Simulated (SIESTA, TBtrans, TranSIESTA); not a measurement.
# Green-function transport: W chain with one bond drawn out by 0.9 Å, part 5 of 5

Aim: the current through W chain with one bond drawn out by 0.9 Å as the bias grows, with the potential solved under bias. The current runs along the third cell vector; the first and last atoms are layers of the leads.

SIESTA 5.4.2, TranSIESTA 5.4.2 and TBtrans 5.4.2; PBE, numerical atomic orbitals (DZP), PseudoDojo norm-conserving files converted to PSML; Green functions with half-infinite leads (the session's first sound run).

So far. Step 11 (Transmission and current under bias, bias -0.9 V): The current is -126 μA for both spins, so I/V is 1.81 G0. TBtrans prints one spin, half of that. Step 14 (The electrode run with other settings): The program accepts the name PBE0 as a GGA: it keeps three quarters of PBE's exchange and adds no exact exchange, so the exchange is simply too weak. A semilocal functional has to be chosen.

**16. Transmission at zero bias, case PBE0 asked for**

This step: PBE0 asked for; the program keeps three quarters of PBE exchange and adds no exact exchange, numerical atomic orbitals (DZP), PseudoDojo norm-conserving files converted to PSML; open system by non-equilibrium Green functions (TBtrans 5.4.2).

File TBT.fdf:

```
TS.Voltage 0 eV
%block TBT.k
  1 0 0 0.0
  0 1 0 0.0
  0 0 1 0.0
%endblock TBT.k
%block TBT.Contour.line
  from -2.0125 eV to 2.0125 eV
  delta 0.025 eV
  method mid-rule
%endblock TBT.Contour.line
TBT.T.Bulk true
TBT.DOS.Gf true
TBT.T.Eig 3
TBT.Elecs.Eta 0.0001 eV
TBT.DOS.A true
TBT.Current.Orb true
%include DEV.fdf
```

Started as:

```bash
OMP_NUM_THREADS=1 mpirun -n 2 tbtrans TBT.fdf > main.v0.tbt0.out
```

Log:

```text
[set-up: chosen lines alone; mixer, timer, moment and ruler lines and repeats of a warning are left out throughout]
                           *  WELCOME TO TBtrans  *
reinit: Reading from file TBT.fdf
reinit: System Label: DEV
tbt: Number of transport k-points = 1
tbt: Electronic temperature (reference)             =  300.0000 K
tbt: No applied bias
tbt:           >> Electrodes <<
tbt: >> Left
tbt:   Chemical shift                               =    0.000000 eV
tbt:   Electronic temperature                       =  300.000000 K
tbt:   Electrode self-energy imaginary Eta          =  0.1000E-03 eV
tbt: >> Right
tbt:   Chemical shift                               =    0.000000 eV
tbt:   Electronic temperature                       =  300.000000 K
tbt:   Electrode self-energy imaginary Eta          =  0.1000E-03 eV
ts:              >> TBtrans contour <<
 Left principal cell is perfect!
 Right principal cell is perfect!
Region (4): [A]-device
  [ 5 -- 8 ]
  [ 1 -- 4 ]
  [ 5 -- 7 ]
  [ 9 -- 12 ]
  [ 6 -- 8 ]
Region (3): [TRI] device region
tbt: [memory] sum of electrode and sparse: 1.098 MB
tbt: Estimated file size of DEV.TBT.nc: 3.129 MB
[...]
Currents (ensure entire Fermi function window):
Left -> Right, V [V] / I [A]:  0.00000     V /  0.00000     A
Left -> Right, V [V] / P [W]:  0.00000     V /  0.00000     W
```

The job ended after 5.2 s (2 MPI ranks of Intel Xeon Platinum 8559C (Emerald Rapids), shared host; peak memory 0.2 GiB).

The run finished; it serves as a test, and its numbers are not taken as the result.

Side by side:

| quantity | this run | sound run | difference |
| --- | --- | --- | --- |
| transmission at the Fermi level | 2.1905 | 2.0155 | 0.175 |
| open channels of the lead | 5.9976 | 5.9976 | 2.1e-5 |
| conductance (G₀) | 2.1872 | 2.0133 | 0.174 |
| thermopower (μV/K) | -0.069743 | 0.21924 | -0.289 |

The thermopower changes sign: -0.0697 μV/K against 0.219 μV/K.

**17. Results**

| Quantity | Value |
| --- | --- |
| conductance, first run | 2.01 G₀ |
| current at -0.9 V, first run | -126 μA |

The junction conducts 2.01 G0 at zero bias and carries -126 μA at -0.9 V. The junction passes 34 % of what the lead's channels allow. At -0.9 V the self-consistent current is 0.93 times what the zero-bias transmission gives. The geometry stands as built, unrelaxed; at zero bias the first case bears forces up to 1.2 eV/Å on atoms away from the electrode layers. No spin polarisation was allowed, although thin structures of W can carry moments. The leads are evenly spaced chains of single atoms, an idealisation: real ones can dimerise or buckle, and some carry moments. Spin-orbit coupling is left out. Of the session's 15 records, 2 are not shown: repeated electrode runs and relaxations, cycles of the same form as earlier ones, some side tests of settings, or summaries that rest on unsound runs.

[Logs are printed without paths, hosts, clocks, repeated set-up lines and the standing remarks that a program may print on its own settings, such as how far it seeks lower states.]

[Hosts, paths, dates, database ids (printed as entryN), source tags and the programs' standing remarks are cut or masked in the printed files.]

[The hand estimate by Mott's formula is printed only where it lies within 25 % of the full integral.]
